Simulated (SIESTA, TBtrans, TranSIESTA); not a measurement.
# Transport through 3 Ge atoms in a Mo chain (relaxed at zero bias, lead layers held), part 6 of 6

Wanted: T(E) and the current-voltage curve of 3 Ge atoms in a Mo chain (relaxed at zero bias, lead layers held). The current runs along the third cell vector; the first and last atoms are layers of the leads.

SIESTA 5.4.2, TranSIESTA 5.4.2 and TBtrans 5.4.2; PBE, numerical atomic orbitals (SZP), PseudoDojo norm-conserving files converted to PSML; Green functions with half-infinite leads (the session's first sound run).

So far, transmission at the Fermi level: step 5 (transmission at zero bias) 2.00; step 13 (bias 1.25 V) 1.68; step 14 (bias 1.5 V) 1.56; step 17 (case bias reversed, bias -0.25 V) 1.99; step 18 (case bias reversed, bias -0.5 V) 1.96.

## 20. Transmission and current under bias, case bias reversed, bias -0.75 V

This step: PBE, numerical atomic orbitals (SZP), PseudoDojo norm-conserving files converted to PSML; open system by non-equilibrium Green functions (TBtrans 5.4.2).

TBT.fdf

```
TS.Voltage -0.75 eV
%block TBT.k
  1 0 0 0.0
  0 1 0 0.0
  0 0 1 0.0
%endblock TBT.k
%block TBT.Contour.line
  from -2.0125 eV to 2.0125 eV
  delta 0.025 eV
  method mid-rule
%endblock TBT.Contour.line
TBT.T.Bulk true
TBT.DOS.Gf true
TBT.T.Eig 3
TBT.Elecs.Eta 0.0001 eV
TBT.DOS.A true
TBT.Current.Orb true
%include DEV.fdf
```

Launch:

```bash
> OMP_NUM_THREADS=1 mpirun -n 4 tbtrans TBT.fdf > reverse.tbt-0.75.out
```

The log of the run:

```text
[set-up: chosen lines alone; mixer, timer, moment and ruler lines and repeats of a warning are left out throughout]
                           *  WELCOME TO TBtrans  *
reinit: Reading from file TBT.fdf
reinit: System Label: DEV
tbt: Number of transport k-points = 1
tbt: Electronic temperature (reference)             =  300.0000 K
tbt: Voltage                                        =   -0.7500 Volts
tbt:           >> Electrodes <<
tbt: >> Left
tbt:   Chemical shift                               =   -0.375000 eV
tbt:   Electronic temperature                       =  300.000000 K
[...]
tbt:   Electronic temperature                       =  300.000000 K
tbt:   Electrode self-energy imaginary Eta          =  0.1000E-03 eV
ts:              >> TBtrans contour <<
 Left principal cell is perfect!
 Right principal cell is perfect!
Region (7): [A]-device
  [ 5 -- 11 ]
  [ 1 -- 4 ]
  [ 5 -- 7 ]
  [ 12 -- 15 ]
  [ 9 -- 11 ]
Region (3): [TRI] device region
tbt: [memory] sum of electrode and sparse: 764.102 kB
tbt: Estimated file size of DEV.TBT.nc: 4.066 MB
[...]
Currents (ensure entire Fermi function window):
Left -> Right, V [V] / I [A]: -.750000     V / -.476053E-04 A
Left -> Right, V [V] / P [W]: -.750000     V / -.203502E-04 W
```

Elapsed: 1.4 s, on 4 MPI ranks of Arm Neoverse V1, shared host; peak memory 0.24 GiB.

One spin; bias -0.75 V. Table of transmission by energy, zero at the mean Fermi level:

energy (eV), transmission and a bar:
```
   -2.000       0.05 
   -1.800       0.03 
   -1.600       0.07 #
   -1.400       0.20 ##
   -1.200       1.72 ########################
   -1.150       2.05 #############################
   -1.000       0.90 ############
   -0.800       0.54 #######
   -0.600       0.54 #######
   -0.400       0.74 ##########
   -0.200       1.19 #################
    0.000       1.90 ###########################
    0.150       2.13 ##############################
    0.200       2.10 #############################
    0.400       1.74 ########################
    0.600       1.66 #######################
    0.800       1.54 ######################
    1.000       1.09 ###############
    1.200       0.90 ############
    1.400       0.98 ##############
    1.600       1.21 #################
    1.750       1.34 ###################
    1.800       0.98 ##############
    2.000       0.88 ############
```

The current is -95.2 μA for both spins, so I/V is 1.64 G0. TBtrans prints one spin, half of that. It rests on the potential of the step before, which overshoots the leads' levels, so it shares that doubt. By hand: Landauer's sum over the window from -0.375 to 0.375 eV: T at five even points is 0.776, 1.23, 1.90, 2.11, 1.78, Simpson's rule gives a mean of 1.64, and I ≈ 77.48 µS × 1.64 × -0.75 V = -95.5 μA, with sharp Fermi edges.

## 21. Comparing the runs

Results by setting:

```tsv
bias (V)	current (A, both spins)
-0.75	-9.52e-5
-0.5	-6.93e-5
-0.25	-3.73e-5
0.25	3.73e-5
0.5	6.93e-5
0.75	9.52e-5
1	1.17e-4
1.25	1.36e-4
1.5	1.54e-4
```

The runs together. The transmission by energy, zero at the mean Fermi level:

```tsv
energy (eV)	-0.75	-0.25 = 0.25	0.75	1	1.5
-2.000	0.0451	0.0173	0.0449	0.812	0.450
-1.900	0.00539	0.0352	0.00541	0.0594	0.625
-1.800	0.0278	0.0564	0.0278	0.00587	0.598
-1.700	0.0486	0.0854	0.0486	0.0255	0.0578
-1.600	0.0704	0.118	0.0704	0.0485	0.0143
-1.500	0.106	0.163	0.107	0.0812	0.0389
-1.400	0.198	0.298	0.198	0.154	0.0925
-1.300	0.526	0.792	0.527	0.393	0.241
-1.200	1.72	2.06	1.72	1.35	0.819
-1.150	2.05	1.81	2.05	1.99	1.50
-1.125	1.89	1.54	1.89	2.03	1.84
-1.100	1.64	1.30	1.63	1.87	2.00
-1.000	0.899	0.757	0.899	1.03	1.26
-0.900	0.631	0.569	0.631	0.683	0.764
-0.800	0.535	0.505	0.536	0.559	0.594
-0.700	0.515	0.502	0.515	0.523	0.527
-0.600	0.543	0.543	0.543	0.540	0.521
-0.500	0.614	0.629	0.614	0.599	0.557
-0.400	0.736	0.771	0.736	0.706	0.634
-0.300	0.924	0.986	0.924	0.873	0.761
-0.200	1.19	1.29	1.19	1.12	0.952
-0.100	1.54	1.66	1.54	1.44	1.22
0.000	1.90	1.99	1.90	1.80	1.56
0.100	2.11	2.13	2.11	2.08	1.92
0.150	2.13	2.10	2.13	2.13	2.06
0.175	2.12	2.07	2.12	2.14	2.11
0.200	2.10	2.03	2.10	2.13	2.14
0.300	1.92	1.82	1.92	2.00	2.13
0.400	1.74	1.65	1.74	1.81	1.95
0.500	1.64	1.58	1.64	1.69	1.78
0.600	1.66	1.63	1.66	1.67	1.69
0.700	1.68	1.70	1.68	1.66	1.59
0.800	1.54	1.60	1.54	1.49	1.36
0.900	1.30	1.38	1.30	1.24	1.09
1.000	1.09	1.17	1.09	1.03	0.886
1.100	0.961	1.04	0.962	0.899	0.751
1.200	0.903	0.987	0.903	0.835	0.674
1.300	0.912	1.01	0.912	0.832	0.639
1.400	0.985	1.11	0.985	0.884	0.621
1.500	1.10	1.24	1.10	0.975	0.649
1.600	1.21	1.36	1.21	1.06	0.751
1.700	1.30	1.58	1.30	0.985	0.850
1.750	1.34	1.94	1.34	0.998	0.895
1.800	0.983	2.67	0.983	0.999	0.935
1.900	0.932	1.08	0.932	0.970	0.988
2.000	0.882	0.860	0.883	0.915	0.981
```

## 22. Current against voltage, case bias reversed

This step: PBE, numerical atomic orbitals (SZP), PseudoDojo norm-conserving files converted to PSML; open system by non-equilibrium Green functions (SIESTA post-processed).

Table of current through one cell, both spins by bias:

```tsv
bias (V)	self-consistent (μA)	from the zero-bias transmission (μA)
0.000	0	0
-0.250	-37.3	-37.4
-0.500	-69.3	-70.1
-0.750	-95.2	-97.0
```

## 23. Outcome

* conductance, first run: 1.98 G₀
* largest force component left on a free atom in the relaxation shown, at its settings: 0.00812 eV/Å
* current at 1.5 V, first run: 154 μA
* current at -0.75 V, bias reversed: -95.2 μA

What this shows: The junction conducts 1.98 G0 at zero bias and carries 154 μA at 1.5 V. At ±0.75 V the two polarities carry the same current, as the symmetry of the junction demands. The junction passes 33 % of what the lead's channels allow. At 1.5 V the self-consistent current is 0.95 times what the zero-bias transmission gives. Under bias the potential overshoots the leads' levels inside the junction. The open region's charge is off by over 0.1 electron in 6 of the runs shown, so levels there can be shifted. No spin polarisation was allowed, although thin structures of Mo can carry moments. The leads are evenly spaced chains of single atoms, an idealisation: real ones can dimerise or buckle, and some carry moments. Of the session's 32 records, 12 are not shown: repeated electrode runs and relaxations, cycles of the same form as earlier ones, some side tests of settings, or summaries that rest on unsound runs.

[Logs are printed without paths, hosts, clocks, repeated set-up lines and the standing remarks that a program may print on its own settings, such as how far it seeks lower states.]

[Hosts, paths, dates, database ids (printed as entryN), source tags and the programs' standing remarks are cut or masked in the printed files.]

[The hand estimate by Mott's formula is printed only where it lies within 25 % of the full integral.]
